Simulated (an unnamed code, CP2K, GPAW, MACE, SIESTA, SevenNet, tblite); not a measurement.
# Running H-capped Sn nanocrystal (sphere) (80 atoms) with CP2K

Aim: run H-capped Sn nanocrystal (sphere) (80 atoms) in CP2K and see how near its forces come to a plane-wave reference.

Calculated with CP2K 2026.2; the method is named at each step.

## 1. The starting structure

The cell holds 80 atoms: 38 Sn and 42 H. Cell: a = 25.330 Å, b = 25.330 Å, c = 25.330 Å, α = 90.0°, β = 90.0°, γ = 90.0°. It derives from Sn (diamond-structure). Sphere of size parameter 7.19 Å cut from diamond-structure Sn (a = 6.489 Å), atoms with fewer than two neighbours dropped, broken bonds capped with H, 12 Å of vacuum. Then every atom was moved at random, 0.02 Å r.m.s. a Cartesian component (hydrogen 0.6 of that). Regions: crystal, 38 atoms (38 Sn); hydrogen, 42 atoms (42 H). Vacuum lies along a, b and c.

The yardstick, on the same geometry:

| Quantity | Value |
| --- | --- |
| method | Kohn-Sham DFT, PBE, PAW, plane waves (unnamed code); cutoff 420 eV, Γ point, fermi-dirac smearing of 0.05 eV; PAW set soft_2 |
| r.m.s. force component | 0.3283 eV/Å |
| longest force | 1.172 eV/Å |
| gap (highest filled to lowest empty level) | 2.454 eV |
| SCF cycles | 10 |
| time | 2 min on 16 threads of Arm Neoverse N1, shared host |
| CPU time | 30 min |

## 2. PBE, DZVP-UZH, 450/50 Ry, diagonalisation

Method: Kohn-Sham DFT, PBE, GTH-PBE pseudopotentials, Gaussian and plane waves, DZVP-MOLOPT (UZH set), diagonalisation.

File input.inp:

```
&GLOBAL
  PROJECT cell
  RUN_TYPE ENERGY_FORCE
  PRINT_LEVEL LOW
&END GLOBAL
&FORCE_EVAL
  METHOD QS
  &DFT
    BASIS_SET_FILE_NAME BASIS_MOLOPT_UZH
    POTENTIAL_FILE_NAME POTENTIAL_UZH
    &MGRID
      CUTOFF 450
      REL_CUTOFF 50
    &END MGRID
    &QS
      EPS_DEFAULT 1.0E-12
    &END QS
    &SCF
      SCF_GUESS ATOMIC
      EPS_SCF 5.0E-06
      MAX_SCF 200
      ADDED_MOS 29
      &DIAGONALIZATION
        ALGORITHM STANDARD
      &END DIAGONALIZATION
      &SMEAR ON
        METHOD FERMI_DIRAC
        ELECTRONIC_TEMPERATURE [K] 580
      &END SMEAR
      &MIXING
        METHOD BROYDEN_MIXING
        ALPHA 0.2
        NBROYDEN 12
        BETA 0.05
      &END MIXING
      &PRINT
        &RESTART OFF
        &END RESTART
      &END PRINT
    &END SCF
    &XC
      &XC_FUNCTIONAL PBE
      &END XC_FUNCTIONAL
    &END XC
    &PRINT
      &MULLIKEN ON
      &END MULLIKEN
      &HIRSHFELD ON
        SHAPE_FUNCTION DENSITY
      &END HIRSHFELD
      &MO ON
        EIGENVALUES T
        OCCUPATION_NUMBERS T
        MO_INDEX_RANGE 86 109
        &EACH
          QS_SCF 0
        &END EACH
        ADD_LAST NUMERIC
      &END MO
    &END PRINT
  &END DFT
  &SUBSYS
    &CELL
      A 25.33029 0.00000 0.00000
      B 0.00000 25.33029 0.00000
      C 0.00000 0.00000 25.33029
    &END CELL
    &COORD
      SCALED
      Sn 0.27691 0.40345 0.40369
      Sn 0.40480 0.27755 0.40369
      Sn 0.40296 0.40434 0.27846
      Sn 0.34053 0.33841 0.47038
      Sn 0.40439 0.40228 0.53257
      Sn 0.34165 0.46915 0.34140
      Sn 0.40277 0.53273 0.40471
      Sn 0.27589 0.53089 0.53135
      Sn 0.33872 0.46860 0.59697
      Sn 0.40318 0.53145 0.65955
      Sn 0.33890 0.59523 0.46918
      Sn 0.40397 0.65906 0.53099
      Sn 0.46815 0.34111 0.33842
      Sn 0.53181 0.40352 0.40398
      Sn 0.52976 0.27822 0.53221
      Sn 0.46766 0.34096 0.59488
      Sn 0.53305 0.40437 0.66080
      Sn 0.59538 0.34133 0.46888
      Sn 0.66076 0.40310 0.53260
      Sn 0.53016 0.53390 0.27612
      Sn 0.46786 0.59615 0.33948
      Sn 0.52934 0.66051 0.40219
      Sn 0.59582 0.46911 0.34098
      Sn 0.66108 0.53056 0.40289
      Sn 0.46765 0.46917 0.46720
      Sn 0.53230 0.53263 0.53179
      Sn 0.46699 0.59497 0.59589
      Sn 0.53170 0.65908 0.66222
      Sn 0.59644 0.46871 0.59519
      Sn 0.65941 0.53208 0.65900
      Sn 0.59554 0.59643 0.46787
      Sn 0.65951 0.66167 0.53254
      Sn 0.46664 0.46844 0.72584
      Sn 0.59627 0.59734 0.72415
      Sn 0.46777 0.72523 0.46786
      Sn 0.59692 0.72637 0.59579
      Sn 0.72464 0.46706 0.46728
      Sn 0.72435 0.59574 0.59506
      H 0.23712 0.36592 0.36467
      H 0.23830 0.44323 0.44362
      H 0.36506 0.23665 0.36558
      H 0.44262 0.23635 0.44294
      H 0.44370 0.44201 0.23701
      H 0.36611 0.36460 0.23613
      H 0.29971 0.30113 0.50882
      H 0.30158 0.50623 0.30020
      H 0.23794 0.57037 0.57174
      H 0.23761 0.49343 0.49269
      H 0.30110 0.42812 0.63512
      H 0.36341 0.57051 0.69875
      H 0.30152 0.63497 0.42869
      H 0.36366 0.69901 0.57099
      H 0.50705 0.30019 0.30126
      H 0.57104 0.23624 0.57166
      H 0.49226 0.23745 0.49253
      H 0.42764 0.30047 0.63508
[... 20 atom lines left out ...]
      H 0.76257 0.42754 0.43059
      H 0.76305 0.50637 0.50790
      H 0.76216 0.63308 0.63600
      H 0.76216 0.55740 0.55679
    &END COORD
    &KIND Sn
      BASIS_SET DZVP-MOLOPT-PBE-GTH-q4
      POTENTIAL GTH-PBE-q4
    &END KIND
    &KIND H
      BASIS_SET DZVP-MOLOPT-PBE-GTH-q1
      POTENTIAL GTH-PBE-q1
    &END KIND
  &END SUBSYS
  &PRINT
    &FORCES ON
    &END FORCES
  &END PRINT
&END FORCE_EVAL
```

Launch:

```bash
OMP_NUM_THREADS=2 cp2k.psmp -i input.inp > output.txt
```

Numbers of over 12 decimals in the logs are rounded to 6 here.

Output:

```text
CP2K| version string:                                       CP2K version 2026.2
 CP2K| Input file name                                                 input.inp
 GLOBAL| Basis set file name                                    BASIS_MOLOPT_UZH
 GLOBAL| Potential file name                                       POTENTIAL_UZH
 GLOBAL| Run type                                                   ENERGY_FORCE
 GLOBAL| Total number of message passing processes                             1
 GLOBAL| Number of threads for this process                                    2
 TOTAL NUMBERS AND MAXIMUM NUMBERS
  Total number of            - Atomic kinds:                                   2
                             - Atoms:                                         80
                             - Shell sets:                                    80
                             - Shells:                                       316
                             - Primitive Cartesian functions:                362
                             - Cartesian basis functions:                    742
                             - Spherical basis functions:                    704
  Maximum angular momentum of- Orbital basis functions:                        2
                             - Local part of the GTH pseudopotential:          2
                             - Non-local part of the GTH pseudopotential:      4
 SCF PARAMETERS         Density guess:                                    ATOMIC
                        max_scf:                                             200
                        eps_scf:                                        5.00E-06
                        added MOs                                        29    0
                        Mixing method:                            BROYDEN_MIXING
                                                charge density mixing in g-space
                        Smear method:                                FERMI_DIRAC
                        Electronic temperature [K]:                        580.0
                        Electronic temperature [a.u.]:                  1.84E-03
                        Accuracy threshold:                             1.00E-10
 Extrapolation method: initial_guess
 Number of electrons:                                                        194
 Number of occupied orbitals:                                                 97
 Number of molecular orbitals:                                               126
 Number of orbital functions:                                                704
 Number of independent orbital functions:                                    704
 SCF WAVEFUNCTION OPTIMIZATION
  Step     Update method      Convergence         Total energy    Change
     1 NoMix/Diag. 0.20E+00     0.97982009      -153.8392562244 -1.54E+02
     2 Broy./Diag. 0.20E+00     0.14136991      -151.1028123299  2.74E+00
     3 Broy./Diag. 0.20E+00     0.18412488      -154.3275271440 -3.22E+00
     4 Broy./Diag. 0.20E+00     0.01819236      -156.1445566649 -1.82E+00
[...]
13 Broy./Diag. 0.20E+00     0.00001009      -156.3888283759 -1.12E-04
    14 Broy./Diag. 0.20E+00     0.00000315      -156.3889062538 -7.79E-05
  *** SCF run converged in    14 steps ***
  Electronic density on regular grids:       -194.0000000000        0.0000000000
  Core density on regular grids:              193.9999999992       -0.0000000008
  Total charge density on r-space grids:       -0.0000000008
  Total charge density g-space grids:          -0.0000000008
  Overlap energy of the core charge distribution:               2.1632e-05
  Self energy of the core charge distribution:               -342.558337
  Core Hamiltonian energy:                                     80.873396
  Hartree energy:                                             158.639646
  Exchange-correlation energy:                                -53.343633
  Electronic entropic energy:                                  -1.17e-12
  Fermi energy:                                                -0.132316
  Total energy:                                              -156.388906
  Total energy (extrapolated to T->0):                       -156.388906
 MO| EIGENVALUES AND OCCUPATION NUMBERS
 MO|
 MO|  Index      Eigenvalue [a.u.]        Eigenvalue [eV]             Occupation
 MO|     86              -0.199253              -5.421963               2.000000
 MO|     87              -0.198153              -5.392006               2.000000
 MO|     88              -0.196629              -5.350538               2.000000
[...]
MO|    108              -0.061676              -1.678284               0.000000
 MO|    109              -0.061032              -1.660754               0.000000
 MO| Sum:                                                             194.000000
 MO| E(Fermi):           -0.132316 a.u.         -3.600503 eV
 !-----------------------------------------------------------------------------!
                     Mulliken Population Analysis
 #  Atom  Element  Kind  Atomic population                           Net charge
       1     Sn       1          3.710829                              0.289171
       2     Sn       1          3.715287                              0.284713
       3     Sn       1          3.709282                              0.290718
[...]
79     H        2          1.117058                             -0.117058
      80     H        2          1.125746                             -0.125746
 # Total charge                            194.000000                  0.000000
 !-----------------------------------------------------------------------------!
 !-----------------------------------------------------------------------------!
                           Hirshfeld Charges
  #Atom  Element  Kind  Ref Charge     Population                    Net charge
      1       Sn     1       4.000          3.835                         0.165
      2       Sn     1       4.000          3.842                         0.158
      3       Sn     1       4.000          3.837                         0.163
[...]
79       H      2       1.000          1.091                        -0.091
     80       H      2       1.000          1.081                        -0.081
  Total Charge                                                           -0.000
 !-----------------------------------------------------------------------------!
 ENERGY| Total FORCE_EVAL ( QS ) energy [hartree]           -156.388976
 FORCES| Atomic forces [hartree/bohr]
 FORCES|   Atom     x               y               z               |f|
 FORCES|      1  4.21868579E-03 -2.32318100E-04  5.81690558E-03   7.18941389E-03
 FORCES|      2 -3.93502158E-03 -7.32615106E-03 -1.79018214E-03   8.50656430E-03
 FORCES|      3  1.78257870E-03 -5.12952729E-04 -1.73120298E-02   1.74111195E-02
[...]
FORCES|     79  5.30263346E-03  4.46448870E-03  3.76045090E-03   7.88609992E-03
 FORCES|     80  8.91144326E-03 -5.38128157E-03 -6.11233984E-03   1.20719804E-02
 FORCES| Sum    -3.12363086E-06  2.24512808E-06 -2.04120196E-06
 FORCES| Total atomic force                                       4.35478763E-06
```

Banners, paths, timers and routine set-up lines are dropped from the logs unmarked, and long logs keep their key lines alone; longer cuts are marked.

Numbers from this run, and their distance from the reference:

| Property | Result |
| --- | --- |
| r.m.s. force component | 0.3118 eV/Å |
| r.m.s. difference of force components | 37.02 meV/Å |
| longest difference of force vectors | 134 meV/Å |
| force difference over r.m.s. force | 11.27 % |
| slope of forces against the reference's | 0.9446 |
| correlation of force components | 0.9946 |
| gap (highest filled to lowest empty level) | 2.611 eV |
| gap difference | 0.1569 eV |

Length of the force difference by element (eV/Å):

| element | atoms | mean | most |
| --- | --- | --- | --- |
| H | 42 | 0.038 | 0.087 |
| Sn | 38 | 0.071 | 0.13 |

Levels nearest the highest filled one (eV from it): -0.51, -0.48, -0.44, -0.40, -0.36, -0.31, -0.21, -0.16, -0.15, -0.11, -0.07, 0.00, 2.61, 2.75, 2.78, 2.80, 2.85, 3.05, 3.05, 3.08, 3.11, 3.20, 3.23, 3.25.

The surroundings of Sn25, whose charge lies farthest from its element's mean, nearest first, numbered as they follow in the input and with coordinates relative to it.

| atom | x | y | z | distance (Å) | Hirshfeld charge (e) | Fx | Fy | Fz (eV/Å) |
| --- | --- | --- | --- | --- | --- | --- | --- | --- |
| Sn25 | 0.00 | 0.00 | 0.00 | 0.00 | 0.00 | -0.03 | -0.35 | 0.18 |
| Sn7 | -1.64 | 1.61 | -1.58 | 2.79 | 0.01 | 0.25 | 0.36 | -0.07 |
| Sn26 | 1.64 | 1.61 | 1.64 | 2.82 | 0.00 | -0.09 | -0.06 | -0.01 |
| Sn14 | 1.63 | -1.66 | -1.60 | 2.82 | 0.01 | 0.09 | 0.17 | -0.11 |
| Sn5 | -1.60 | -1.69 | 1.66 | 2.86 | 0.01 | -0.35 | 0.72 | -0.01 |
| Sn6 | -3.19 | 0.00 | -3.19 | 4.51 | 0.09 | -0.55 | -0.20 | -0.15 |
| Sn23 | 3.25 | 0.00 | -3.20 | 4.56 | 0.08 | -0.20 | -0.18 | -0.59 |
| Sn27 | -0.02 | 3.19 | 3.26 | 4.56 | 0.01 | 0.13 | 0.28 | 0.22 |
| Sn21 | 0.01 | 3.22 | -3.24 | 4.56 | 0.09 | -0.35 | -0.07 | 0.05 |

Forces lie 11 % from the reference's.

## 3. GFN1-xTB, diagonalisation

Method: GFN1-xTB tight binding (the program's own implementation), diagonalisation.

File input.inp:

```
&GLOBAL
  PROJECT cell
  RUN_TYPE ENERGY_FORCE
  PRINT_LEVEL LOW
&END GLOBAL
&FORCE_EVAL
  METHOD QS
  &DFT
    &QS
      METHOD XTB
      &XTB
        GFN_TYPE 1
        DO_EWALD T
        CHECK_ATOMIC_CHARGES F
      &END XTB
    &END QS
    &SCF
      SCF_GUESS ATOMIC
      EPS_SCF 1.0E-06
      MAX_SCF 200
      ADDED_MOS 60
      &DIAGONALIZATION
        ALGORITHM STANDARD
      &END DIAGONALIZATION
      &SMEAR ON
        METHOD FERMI_DIRAC
        ELECTRONIC_TEMPERATURE [K] 580
      &END SMEAR
      &MIXING
        METHOD BROYDEN_MIXING
        ALPHA 0.15
        NBROYDEN 8
      &END MIXING
      &PRINT
        &RESTART OFF
        &END RESTART
      &END PRINT
    &END SCF
    &PRINT
      &MULLIKEN ON
      &END MULLIKEN
    &END PRINT
  &END DFT
  &SUBSYS
    &CELL
      A 25.33029 0.00000 0.00000
      B 0.00000 25.33029 0.00000
      C 0.00000 0.00000 25.33029
    &END CELL
    &COORD
      Sn 7.01421 10.21951 10.22558
      Sn 10.25370 7.03042 10.22558
      Sn 10.20709 10.24205 7.05347
      Sn 8.62572 8.57202 11.91486
      Sn 10.24332 10.18987 13.49015
      Sn 8.65409 11.88371 8.64776
      Sn 10.20228 13.49421 10.25142
      Sn 6.98837 13.44760 13.45925
      Sn 8.57988 11.86977 15.12142
      Sn 10.21267 13.46178 16.70659
      Sn 8.58444 15.07735 11.88447
      Sn 10.23268 16.69418 13.45013
      Sn 11.85838 8.64042 8.57228
      Sn 13.47090 10.22128 10.23293
      Sn 13.41897 7.04739 13.48103
      Sn 11.84596 8.63662 15.06848
      Sn 13.50231 10.24281 16.73826
      Sn 15.08115 8.64599 11.87687
      Sn 16.73724 10.21064 13.49091
      Sn 13.42911 13.52384 6.99420
[... 56 atom lines left out ...]
      H 19.31612 10.82971 10.90697
      H 19.32828 12.82650 12.86525
      H 19.30573 16.03610 16.11006
      H 19.30573 14.11910 14.10365
    &END COORD
  &END SUBSYS
  &PRINT
    &FORCES ON
    &END FORCES
  &END PRINT
&END FORCE_EVAL
```

Launch:

```bash
OMP_NUM_THREADS=1 cp2k.psmp -i input.inp > output.txt
```

Output:

```text
CP2K| version string:                                       CP2K version 2026.2
 CP2K| Input file name                                                 input.inp
 GLOBAL| Basis set file name                                           BASIS_SET
 GLOBAL| Potential file name                                           POTENTIAL
 GLOBAL| Run type                                                   ENERGY_FORCE
 GLOBAL| Total number of message passing processes                             1
 GLOBAL| Number of threads for this process                                    1
                  #####   #####        #          ####### ######
                 #     # #     #      #              #    #     #
                 #     # #           #    ##   ##    #    #     #
[... lines left out ...]
                        Smear method:                                FERMI_DIRAC
[... lines left out ...]
 Number of electrons:                                                        194
[... lines left out ...]
  Step     Update method    Convergence         Total energy    Change
[... lines left out ...]
  *** SCF run converged in    49 steps ***
[... lines left out ...]
  Electronic energy:                                            0.011865
  DFTB3 3rd order energy:                                      -2.20498e-05
  Dispersion energy:                                           -0.139755
  Correction for halogen bonding:                               0.000000
  Electronic entropic energy:                                  -1.51782e-05
  Fermi energy:                                                -0.355628
  Total energy:                                              -118.909253
  Total energy (extrapolated to T->0):                       -118.909245
 MULLIKEN POPULATION ANALYSIS
  # Atom   Element   Kind        Atomic population                    Net charge
       1     Sn         1                 4.001285                     -0.001285
       2     Sn         1                 3.993246                      0.006754
       3     Sn         1                 3.979835                      0.020165
[...]
79     H          2                 1.017781                     -0.017781
      80     H          2                 0.998070                      0.001930
 # Total charge                         194.000000                      0.000000
 ENERGY| Total FORCE_EVAL ( QS ) energy [hartree]           -118.909253
 FORCES| Atomic forces [hartree/bohr]
 FORCES|   Atom     x               y               z               |f|
 FORCES|      1  1.37648510E-02 -2.61110437E-03  7.56334284E-03   1.59214680E-02
 FORCES|      2 -2.41909202E-03 -6.44838737E-05 -2.59208153E-03   3.54613184E-03
 FORCES|      3 -3.07725159E-04  1.12048681E-03 -1.36221173E-02   1.36715860E-02
[...]
FORCES|     79  6.48522699E-03 -8.45611289E-04 -1.60274390E-03   6.73364801E-03
 FORCES|     80  9.19821452E-03  2.40464363E-03  1.98528136E-03   9.71240461E-03
 FORCES| Sum    -9.21138166E-16  4.53630189E-16  7.47665818E-16
 FORCES| Total atomic force                                       1.27014961E-15
```

Numbers from this run, and their distance from the reference:

| Property | Result |
| --- | --- |
| r.m.s. force component | 0.3815 eV/Å |
| r.m.s. difference of force components | 188.2 meV/Å |
| longest difference of force vectors | 659.6 meV/Å |
| force difference over r.m.s. force | 57.33 % |
| slope of forces against the reference's | 1.011 |
| correlation of force components | 0.8698 |

Against the first run (11 %), the force difference from the reference is 57 % (49 SCF steps against 14); the model has changed, so this is no error of the program alone.

(Continued in part 2 of 2.)

[Also dropped from logs without a mark: logging warnings of Python, and SIESTA's first energy breakdown and zero terms.]

[Logs are printed without paths, hosts, clocks, repeated set-up lines and the standing remarks that a program may print on its own settings, such as how far it seeks lower states.]

[Hosts, paths, dates, database ids (printed as entryN), source tags and the programs' standing remarks are cut or masked in the printed files.]
